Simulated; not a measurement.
# Electron–phonon scattering in MnW2 in the C11b ordering

The plan: relax MnW2 in the C11b ordering, check its phonons, and, if the lattice is stable, compute its Eliashberg function and ρ(T).

Method: DFT PBE, scalar-relativistic, plane waves, PAW.

The structure was built from a prototype and need not be the compound's stable phase.

## 1. Starting point

Symmetry: I4/mmm, No. 139, tetragonal system. The conventional cell has a = 3.078 Å, b = 3.078 Å, c = 9.235 Å, α = 90.00°, β = 90.00°, γ = 90.00°. Nearest to Mn lie 8 W at 2.67 Å. Nearest to W lie 4 Mn at 2.67 Å and 4 W at 2.67 Å. Farther neighbours are not listed.

## 2. Rough relaxation

Large forces or a large pressure at the start call for a first relaxation with loose thresholds.

The input, input.yaml:

```yaml
crystal:
  lattice:
    - [3.0783, 0.0, 0.0]
    - [0.0, 3.0783, 0.0]
    - [1.53915, 1.53915, 4.61745]
  atoms:
    - { symbol: Mn, position: [0.0, 0.0, 0.0], spin: 1.2 }
    - { symbol: W, position: [0.66666667, 0.66666667, 0.66666667] }
    - { symbol: W, position: [0.33333333, 0.33333333, 0.33333333] }
kpoints:
  mp_grid: { grid: [6, 6, 6] }
hamiltonian:
  xc: pbe
scf:
  occupations: { method: gaussian, width: 0.1 }
output:
  forces: true
  stress: true
  eigenvalues: true
  populations: true
magnetization:
  spin_polarized: true
relax:
  adjacent_minimum: "off"
  f_tol: 0.05
  max_steps: 80
  cell: { stress_tol: 0.5 }
```

Started as:

```sh
> dft run input.yaml --threads 4 --pin off --max-ram 8192MiB --backend cpu --events-out ev --progress --plain --runs-dir out
```

Numbers of over 12 decimals in the logs are rounded to 6 here.

Log:

```text
The last accepted step is kept in <dir> (removed where the run ends without a failure and the disk answers)
Engine: dft, aarch64-unknown-linux-gnu
Pseudopotentials: kind: paw
Pseudopotential: Mn, paw, valence charge 15, recommended cutoff 420 eV (normal), Mn.paw
Pseudopotential: W, paw, valence charge 14, recommended cutoff 420 eV (normal), W.paw
Functional definition: PBE
  parameter kappa = 0.804
  parameter beta = 0.066725
  exchange = pbe_x(kappa = kappa, mu = beta*pi^2/3)
  correlation = pbe_c(beta = beta)
Crystal: 3 atoms, lattice volume = 43.755 Å³
Basis set: ecut = 420 eV, 891 PW (Γ), exchange–correlation on 48×48×72 points (8 copies of the dense FFT grid, shifted against one another)
Bands: 27, of which v1, the nominal top of the filled ones, is band 22 counted from 1 (21 counted from 0)
Symmetry: 16 space group operations
Space group: I4/mmm (ITA 139), of the structure as read, at distance tolerance 3.5e-5 Å
Magnetic group: BNS 139.531 (UNI 1191), of the structure as read, at distance tolerance 3.5e-5 Å
k-points: 30 of 216
Non-local potential: Mn, projectors of the file, l = 0: 3, l = 1: 2, l = 2: 3, l = 3: 1
Non-local potential: W, projectors of the file, l = 0: 3, l = 1: 2, l = 2: 2, l = 3: 1
PAW form: soft (Blöchl's): semilocal exchange-correlation on the pseudo side does not see the compensation charge
PAW one-centre angular grid: Mn, 590 points (default); XC on 64 Gauss nodes
PAW one-centre angular grid: W, 590 points (default); XC on 64 Gauss nodes
Initial density: superposition of atomic densities (chi_scale 0.1, normalization cell, long waves kept (reshape's long-wave potential 0.00 eV rms))
Starting moments: Σ|m| = 1.2 μB on 1 of 3 sites
Initial wavefunctions: pseudopotential atomic-orbital guess
Functional: x = pbe(κ = 0.804, μ = 0.219515), c = pbe(β = 0.066725)
SCF iter   1: F=—  HF=-24667.878159 eV  |F-HF|=—  |Δ(HF+E_count)|=         —  Δρ=4.31e-2 (↑4.30e-2 ↓4.31e-2)  dr2=5.17e0  dr2_m=4.56e-2  M=1.078 μB ∫|m|=1.316 μB  β_m=0.30  ethr=3.10e-3  ⟨swp⟩=4.1  Hψ=5504  notcnv=0
Mixer restart at iter 1: flushing history
preconditioner: auto → Kerker (q_TF=auto, 2.720 Å⁻¹)  [metal: Δε(μ)=0.017 eV  Ē_g=5.059 eV  σ=0.100 eV  W_gap=0.10  n_scr=10 (ndim 8)  ℏωp=24.5 eV  f_vac=0.000  D(μ)=3.38/eV (n_scr^D=32)]
spin=Collinear: Kerker preconditioning applied to the charge; magnetization (m = ρ↑ − ρ↓) channel mixes plain (no charge-response kernel on spin).
SCF iter   2: F=—  HF=-24667.935384 eV  |F-HF|=—  |Δ(HF+E_count)|=   5.72e-2  Δρ=3.31e-2 (↑3.31e-2 ↓3.27e-2)  dr2=3.25e0  dr2_m=2.53e-2  M=1.083 μB ∫|m|=1.327 μB  β_m=0.65  ethr=3.10e-3  ⟨swp⟩=2.0  Hψ=2377  notcnv=0  defer=39
SCF iter   3: F=—  HF=-24667.823413 eV  |F-HF|=—  |Δ(HF+E_count)|=   1.12e-1  Δρ=1.51e-2 (↑1.51e-2 ↓1.01e-2)  dr2=1.47e-1  dr2_m=7.74e-3  M=0.948 μB ∫|m|=1.382 μB  β_m=0.69  ethr=3.10e-3  ⟨swp⟩=3.9  Hψ=3263  notcnv=0  defer=38
SCF iter   4: F=—  HF=-24667.954552 eV  |F-HF|=—  |Δ(HF+E_count)|=         —  Δρ=4.65e-3 (↑4.65e-3 ↓2.64e-3)  dr2=2.83e-2  dr2_m=1.31e-3  M=0.961 μB ∫|m|=1.413 μB  β_m=0.69  ethr=3.42e-4  ⟨swp⟩=2.3  Hψ=3524  notcnv=0  defer=38
Mixer restart at iter 4: flushing history
SCF iter   5: F=—  HF=-24667.947858 eV  |F-HF|=—  |Δ(HF+E_count)|=   6.69e-3  Δρ=1.17e-2 (↑1.17e-2 ↓3.06e-3)  dr2=7.13e-2  dr2_m=9.46e-3  M=0.886 μB ∫|m|=1.328 μB  β_m=0.34  ethr=6.58e-5  ⟨swp⟩=2.0  Hψ=3025  notcnv=0  defer=38  recentre
SCF iter   6: F=—  HF=-24667.952769 eV  |F-HF|=—  |Δ(HF+E_count)|=   4.91e-3  Δρ=2.28e-3 (↑2.28e-3 ↓1.62e-3)  dr2=3.60e-3  dr2_m=5.82e-4  M=0.932 μB ∫|m|=1.387 μB  β_m=0.60  ethr=6.58e-5  ⟨swp⟩=2.0  Hψ=3058  notcnv=0  defer=37
SCF iter   7: F=—  HF=-24667.960400 eV  |F-HF|=—  |Δ(HF+E_count)|=   7.63e-3  Δρ=1.81e-3 (↑1.81e-3 ↓4.73e-4)  dr2=1.19e-3  dr2_m=3.81e-4  M=0.908 μB ∫|m|=1.363 μB  β_m=0.79  ethr=8.36e-6  ⟨swp⟩=2.3  Hψ=2678  notcnv=0  defer=37
SCF iter   8: F=—  HF=-24667.960974 eV  |F-HF|=—  |Δ(HF+E_count)|=   5.74e-4  Δρ=5.08e-4 (↑3.73e-4 ↓5.08e-4)  dr2=2.79e-5  dr2_m=6.67e-5  M=0.902 μB ∫|m|=1.354 μB  β_m=0.90  ethr=2.77e-6  ⟨swp⟩=2.0  Hψ=2384  notcnv=0  defer=37
SCF iter   9: F=—  HF=-24667.961032 eV  |F-HF|=—  |Δ(HF+E_count)|=   5.74e-5  Δρ=4.78e-4 (↑4.78e-4 ↓3.22e-4)  dr2=1.11e-5  dr2_m=6.09e-5  M=0.899 μB ∫|m|=1.348 μB  β_m=0.95  ethr=6.48e-8  ⟨swp⟩=2.1  Hψ=2710  notcnv=0  defer=37
SCF iter  10: F=—  HF=-24667.961042 eV  |F-HF|=—  |Δ(HF+E_count)|=   1.03e-5  Δρ=4.43e-4 (↑4.43e-4 ↓5.97e-5)  dr2=6.78e-5  dr2_m=2.36e-5  M=0.893 μB ∫|m|=1.335 μB  β_m=0.97  ethr=2.59e-8  ⟨swp⟩=2.0  Hψ=2922  notcnv=0  defer=37
SCF iter  11: F=—  HF=-24667.961039 eV  |F-HF|=—  |Δ(HF+E_count)|=   2.82e-6  Δρ=5.27e-5 (↑4.74e-5 ↓5.27e-5)  dr2=4.31e-8  dr2_m=9.79e-7  M=0.892 μB ∫|m|=1.330 μB  β_m=0.99  ethr=2.59e-8  ⟨swp⟩=2.0  Hψ=2934  notcnv=0  defer=37
SCF iter  12: F=—  HF=-24667.961039 eV  |F-HF|=—  |Δ(HF+E_count)|=   2.72e-8  Δρ=1.95e-5 (↑1.95e-5 ↓1.53e-5)  dr2=2.11e-8  dr2_m=1.09e-7  M=0.890 μB ∫|m|=1.327 μB  β_m=0.99  ethr=1.00e-10  ⟨swp⟩=3.0  Hψ=3465  notcnv=0  defer=37
SCF iter  13: F=—  HF=-24667.961039 eV  |F-HF|=—  |Δ(HF+E_count)|=   1.81e-8  Δρ=1.14e-6 (↑1.08e-6 ↓1.14e-6)  dr2=8.66e-10  dr2_m=2.90e-10  M=0.891 μB ∫|m|=1.328 μB  β_m=1.00  ethr=4.92e-11  ⟨swp⟩=2.0  Hψ=2933  notcnv=0  defer=37
SCF iter  14: F=-24667.961039 eV  HF=-24667.961039 eV  |F-HF|=1.82e-11  |Δ(HF+E_count)|=  2.84e-10  Δρ=1.73e-7 (↑1.73e-7 ↓1.56e-7)  dr2=3.23e-11  dr2_m=4.91e-12  M=0.891 μB ∫|m|=1.328 μB  ethr=2.01e-12  ⟨swp⟩=4.6  Hψ=5475  notcnv=0
SCF 1 converged in 14 iterations: F = -24667.961039 eV  dr2 = 3.23e-11
  greatest PAW one-centre occupation: 1.000 electrons in one spin orbital (limit 2), on the Mn atom at site 0 (counted from 0), in its partial waves of l = 0
relax step   1: F+E_penalty+E_count = -24667.96103911 eV  Δ(F+E_penalty+E_count) = +0.000e0 eV  max|allowed force component| = 1.019e0 eV/Å  Δτ_max = 0.0000 Å  P = +1.127 GPa  Ω = 43.755 Å³  (14 SCF iters, dr2 threshold 1.00e-7 eV, accepted)
Crystal: 3 atoms, lattice volume = 44.150 Å³
Basis set: ecut = 420 eV, 843 PW (Γ), exchange–correlation on 48×48×72 points (8 copies of the dense FFT grid, shifted against one another)
Initial density: handed on by an earlier stage of this run
Starting moments: Σ|m| = 1.2 μB on 1 of 3 sites; this step starts from the density that it was given
Initial wavefunctions: those handed on with the density
iter 1 solved again at ethr=1.48e-4 eV; its pass at ethr=3.10e-3 eV (dr2=6.38e-2 eV) is discarded
[...]
SCF iter   5: F=—  HF=-24668.010215 eV  |F-HF|=—  |Δ(HF+E_count)|=   1.90e-4  Δρ=2.73e-4 (↑8.07e-5 ↓2.73e-4)  dr2=7.11e-5  dr2_m=4.75e-6  M=1.120 μB ∫|m|=1.624 μB  β_m=0.88  ethr=3.36e-7  ⟨swp⟩=2.0  Hψ=2499  notcnv=0
SCF iter   6: F=—  HF=-24668.010222 eV  |F-HF|=—  |Δ(HF+E_count)|=   6.89e-6  Δρ=2.35e-4 (↑2.35e-4 ↓5.51e-5)  dr2=1.21e-5  dr2_m=7.37e-6  M=1.117 μB ∫|m|=1.619 μB  β_m=0.94  ethr=1.65e-7  ⟨swp⟩=2.0  Hψ=2172  notcnv=0
SCF iter   7: F=—  HF=-24668.010226 eV  |F-HF|=—  |Δ(HF+E_count)|=   4.13e-6  Δρ=2.38e-4 (↑2.38e-4 ↓2.81e-5)  dr2=2.55e-5  dr2_m=5.22e-6  M=1.116 μB ∫|m|=1.618 μB  β_m=0.97  ethr=2.81e-8  ⟨swp⟩=1.1  Hψ=1625  notcnv=0
SCF iter   8: F=—  HF=-24668.010224 eV  |F-HF|=—  |Δ(HF+E_count)|=   2.02e-6  Δρ=5.35e-5 (↑5.35e-5 ↓9.23e-6)  dr2=8.74e-7  dr2_m=3.74e-7  M=1.117 μB ∫|m|=1.618 μB  β_m=0.99  ethr=2.81e-8  ⟨swp⟩=2.0  Hψ=2287  notcnv=0
SCF iter   9: F=—  HF=-24668.010224 eV  |F-HF|=—  |Δ(HF+E_count)|=   1.47e-7  Δρ=3.07e-6 (↑1.87e-6 ↓3.07e-6)  dr2=5.98e-9  dr2_m=2.00e-9  M=1.117 μB ∫|m|=1.618 μB  β_m=0.99  ethr=2.03e-9  ⟨swp⟩=2.0  Hψ=2279  notcnv=0
SCF iter  10: F=—  HF=-24668.010224 eV  |F-HF|=—  |Δ(HF+E_count)|=  4.44e-10  Δρ=1.37e-6 (↑1.37e-6 ↓3.34e-7)  dr2=1.56e-9  dr2_m=1.44e-10  M=1.117 μB ∫|m|=1.618 μB  β_m=1.00  ethr=1.39e-11  ⟨swp⟩=2.0  Hψ=2573  notcnv=0
SCF iter  11: F=-24668.010224 eV  HF=-24668.010224 eV  |F-HF|=1.90e-9  |Δ(HF+E_count)|=  1.64e-10  Δρ=1.20e-6 (↑1.20e-6 ↓7.33e-7)  dr2=1.98e-9  dr2_m=2.54e-11  M=1.117 μB ∫|m|=1.618 μB  ethr=3.63e-12  ⟨swp⟩=2.2  Hψ=4844  notcnv=0
SCF 3 converged in 11 iterations: F = -24668.010224 eV  dr2 = 1.98e-9
relax step   3: F+E_penalty+E_count = -24668.01022359 eV  Δ(F+E_penalty+E_count) = -4.918e-2 eV  max|allowed force component| = 5.004e-2 eV/Å  Δτ_max = 0.0391 Å  P = -0.271 GPa  Ω = 43.886 Å³  energy of the carried Pulay correction = -5.709e-5 eV  (11 SCF iters, accepted)
[...]
relax step   4: F+E_penalty+E_count = -24668.01046243 eV  Δ(F+E_penalty+E_count) = -2.388e-4 eV  max|allowed force component| = 1.386e-2 eV/Å  Δτ_max = 0.0023 Å  P = +0.118 GPa  Ω = 43.836 Å³  energy of the carried Pulay correction = -3.539e-5 eV  (6 SCF iters, dr2 threshold 3.00e-7 eV, accepted)
Initial wavefunctions: pseudopotential atomic-orbital guess (no wavefunctions were taken with the density)
iter 1 solved again at ethr=1.45e-8 eV; its pass at ethr=3.10e-3 eV (dr2=6.26e-6 eV) is discarded
SCF iter   1: F=—  HF=-24668.010502 eV  |F-HF|=—  |Δ(HF+E_count)|=         —  Δρ=5.77e-5 (↑5.76e-5 ↓5.77e-5)  dr2=2.01e-7  dr2_m=1.36e-8  M=1.117 μB ∫|m|=1.618 μB  β_m=0.65  ethr=1.45e-8  ⟨swp⟩=4.0  Hψ=11029  notcnv=0
preconditioner: auto → Kerker (q_TF=auto, 2.241 Å⁻¹)  [metal: Δε(μ)=0.003 eV  Ē_g=4.651 eV  σ=0.100 eV  W_gap=0.02  n_scr=10 (ndim 8)  ℏωp=24.4 eV  f_vac=0.000  D(μ)=3.84/eV (n_scr^D=40)]
spin=Collinear: Kerker preconditioning applied to the charge; magnetization (m = ρ↑ − ρ↓) channel mixes plain (no charge-response kernel on spin).
SCF iter   2: F=—  HF=-24668.010510 eV  |F-HF|=—  |Δ(HF+E_count)|=   7.64e-6  Δρ=2.08e-5 (↑2.06e-5 ↓2.08e-5)  dr2=3.09e-8  dr2_m=8.97e-10  M=1.117 μB ∫|m|=1.618 μB  β_m=0.62  ethr=4.66e-10  ⟨swp⟩=2.2  Hψ=2101  notcnv=0
SCF iter   3: F=—  HF=-24668.010511 eV  |F-HF|=—  |Δ(HF+E_count)|=   1.07e-6  Δρ=5.32e-6 (↑5.32e-6 ↓2.86e-6)  dr2=5.61e-9  dr2_m=2.56e-9  M=1.117 μB ∫|m|=1.618 μB  β_m=0.53  ethr=7.19e-11  ⟨swp⟩=2.3  Hψ=2639  notcnv=0
SCF iter   4: F=—  HF=-24668.010511 eV  |F-HF|=—  |Δ(HF+E_count)|=   1.65e-8  Δρ=1.66e-6 (↑1.66e-6 ↓8.74e-7)  dr2=4.69e-10  dr2_m=3.82e-10  M=1.117 μB ∫|m|=1.618 μB  β_m=0.77  ethr=1.30e-11  ⟨swp⟩=2.0  Hψ=2737  notcnv=0
SCF iter   5: F=—  HF=-24668.010511 eV  |F-HF|=—  |Δ(HF+E_count)|=  7.79e-10  Δρ=1.64e-6 (↑1.64e-6 ↓9.57e-7)  dr2=3.88e-9  dr2_m=5.43e-11  M=1.117 μB ∫|m|=1.618 μB  β_m=0.88  ethr=1.09e-12  ⟨swp⟩=2.0  Hψ=2856  notcnv=0
SCF iter   6: F=-24668.010511 eV  HF=-24668.010511 eV  |F-HF|=6.73e-10  |Δ(HF+E_count)|=  1.67e-10  Δρ=7.13e-7 (↑7.13e-7 ↓4.03e-7)  dr2=7.14e-10  dr2_m=1.09e-11  M=1.117 μB ∫|m|=1.618 μB  ethr=1.09e-12  ⟨swp⟩=2.0  Hψ=4247  notcnv=0
SCF 5 converged in 6 iterations: F = -24668.010511 eV  dr2 = 7.14e-10
relax step   5: F+E_penalty+E_count = -24668.01051114 eV  Δ(F+E_penalty+E_count) = -4.871e-5 eV  max|allowed force component| = 1.384e-2 eV/Å  Δτ_max = 0.0000 Å  P = +0.117 GPa  Ω = 43.836 Å³  stress off target by 3.04e-1 GPa  SCF on the basis re-selected at this cell (its energy is not comparable with the rows above)  (6 SCF iters)
basis re-selected at this cell: Δ(F+E_penalty+E_count) = -4.871e-5 eV, ΔP = -0.001 GPa vs the last step (what re-selecting the basis moved, of the pressure what is left beyond the Pulay correction that the steps carried, after the strain that the cell walked since its last selection, with what the two solves' SCF thresholds leave and, on support functions, any second-order correction that the steps lacked; it is no m [...]
SCF converged after 6 iterations
Magnetization: 1.1174 μB (22.0587 up, 20.9413 down)
Absolute magnetization: 1.6183 μB (∫|ρ↑−ρ↓|, with the PAW one-centre terms)
Spin contamination: 0.1339 ħ² per cell (⟨S²⟩ above its minimum at these occupations)
Per-site moments (μB) at R_I (Å): [(1.340802, 1.092041), (-0.069702, 1.092041), (-0.069702, 1.092041)]
Free energy (F): -24668.010511 eV
Harris-Foulkes:  -24668.010511 eV  (|F-HF|=6.73e-10)
Internal energy: -24667.991297 eV  (E = F + TS)
E sigma→0 (E₀):  -24668.000904 eV
Entropy (-TS):   -0.019214 eV (-6.405 meV/atom)
Fermi energy:    21.249894 eV
--- Per-component energies (eV) ---
  E_band       = -342.425986
  E_kinetic    = 1206.058579
  E_local      = -2982.341354  (includes V_loc(G=0)·N_el)
  E_nonlocal   = 239.386545
  E_hartree    = 1181.825722
  E_xc         = -648.544254
  E_vxc        = -624.452532  (∫ρ·V_xc dr)
  E_paw        = -18422.540214  (= ΣΔE_a)
  E_vpaw       = -544.727419  (= ΣTr[D̂ρ^β])
  E_aug_tail   = -0.000128  (compensation charges beyond the density's cutoff)
  E_ewald      = -5241.836195
  E_smearing   = -0.019214  (= −TS)
  E_closure    = 0.000000  (closes the sum)
  Σ components = -24668.010511   (vs F -24668.010511, Δ=0.00e0)
--- Forces (eV/Å), atoms counted from 1 ---
  atom   1  Mn    -0.00000000     0.00000000     0.00000000
  atom   2  W      0.00000000     0.00000000     0.01384080
  atom   3  W      0.00000000     0.00000000    -0.01384080
  max |Σ_I F_I| component: 7.89e-31 eV/Å
--- Stress (GPa, compression-positive) ---
        0.024213       0.000000       0.000000
        0.000000       0.024213       0.000000
        0.000000       0.000000       0.303803
  P = ⅓ Tr σ = 0.1174 GPa (1.174 kbar)
--- Band table (eV; the first three rows and the last of 60) ---
  k-point 0 ↑: bands = [... 18 lower, 19.7487, 19.7487, 21.4321, 21.4321, 21.9407, 22.2726, 22.2726, 22.4025, ... 1 higher]
  k-point 1 ↑: bands = [... 18 lower, 19.7177, 19.7177, 20.8493, 20.8493, 21.8445, 22.1675, 22.3809, 23.1583, ... 1 higher]
  k-point 2 ↑: bands = [... 18 lower, 19.6586, 19.8088, 20.3142, 20.3142, 21.5308, 21.7453, 21.9327, 24.4860, ... 1 higher]
  k-point 29 ↓: bands = [... 18 lower, 19.0802, 20.4424, 21.3357, 22.4330, 22.4451, 23.1125, 24.8266, 24.8313, ... 1 higher]
--- Relaxed structure (4 steps of the walk, 3 accepted, 1 SCFs on fresh bases) ---
  F+E_penalty+E_count = -24668.01051114 eV   max|allowed force component| = 1.384e-2 eV/Å   (the final SCF, on the basis selected at the relaxed cell)
  cell:  # Å, volume = 43.8362 Å³
    - [3.104173, 0, 0.0]
    - [0.0, 3.104173, 0.0]
    - [1.552087, 1.552087, 4.549266]
  atoms:
    - { symbol: Mn, position: [0, 0, 0.0] }
    - { symbol: W, position: [0.662672, 0.662672, 0.674655] }
    - { symbol: W, position: [0.337328, 0.337328, 0.325345] }
--- Löwdin populations: 3 sites ---
  site symbol       q [e]    m [muB]
     0     Mn     14.7632     1.3948
     1      W     13.8891    -0.1196
     2      W     13.8891    -0.1196
  spilling = 0.010667 (of n_electrons = 43.000000)
```

It took 6.4 s on 4 threads of Arm Neoverse V2, shared host; peak memory 0.39 GiB.

The steps of the relaxation:

| step | energy less that of the first step (eV) | largest force component (eV/Å) | pressure (GPa) | volume (Å³) |
| --- | --- | --- | --- | --- |
| 1 | 0.0000 | 1.0189 | 1.13 | 43.75 |
| 2 | 0.0112 | 1.0620 | -1.94 | 44.15 |
| 3 | -0.0492 | 0.0500 | -0.27 | 43.89 |
| 4 | -0.0494 | 0.0139 | 0.12 | 43.84 |
| 5* | -0.0495 | 0.0138 | 0.12 | 43.84 |

Relaxation steps marked * repeat the geometry before them on a plane-wave basis chosen anew for their cell, so energy and pressure can jump there. Relaxation step 2 was tried and not accepted.

The run keeps the 16 symmetry operations that it works with, so distortions that break them were not tested.

| conventional cell, symmetrised | before | after | change |
| --- | --- | --- | --- |
| a (Å) | 3.078 | 3.104 | +0.8 % |
| b (Å) | 3.078 | 3.104 | +0.8 % |
| c (Å) | 9.235 | 9.099 | -1.5 % |
| volume (Å³/atom) | 14.58 | 14.61 | +0.2 % |

The atoms that moved most (Å, as changes of fractional coordinates times the final cell):

| atom | dx | dy | dz | length |
| --- | --- | --- | --- | --- |
| W2 | 0.000 | 0.000 | 0.036 | 0.036 |
| W3 | 0.000 | 0.000 | -0.036 | 0.036 |

The relaxed structure:

```xyz
3
Lattice="3.1042 0.0000 0.0000 0.0000 3.1042 0.0000 1.5521 1.5521 4.5493" Properties=species:S:1:pos:R:3 pbc="T T T"
Mn    0.0000    0.0000    0.0000
W     3.1042    3.1042    3.0692
W     1.5521    1.5521    1.4801
```

This step gave:

```yaml
magnetization: 1.117 μB
absolute_magnetization: 1.618 μB
site_moments: 1.341, -0.06970, -0.06970 μB
pressure: 0.1174 GPa
volume_per_atom: 14.61 Å³
metallic_on_mesh: yes
gap_on_the_k_mesh: 0 eV
```

The largest force is now 0.014 eV/Å and the largest stress component 0.30 GPa.

(Continued in part 2 of 5.)

[Logs are printed without paths, hosts, clocks, repeated set-up lines and the standing remarks that a program may print on its own settings, such as how far it seeks lower states.]

[Hosts, paths, dates, database ids (printed as entryN), source tags and the programs' standing remarks are cut or masked in the printed files.]
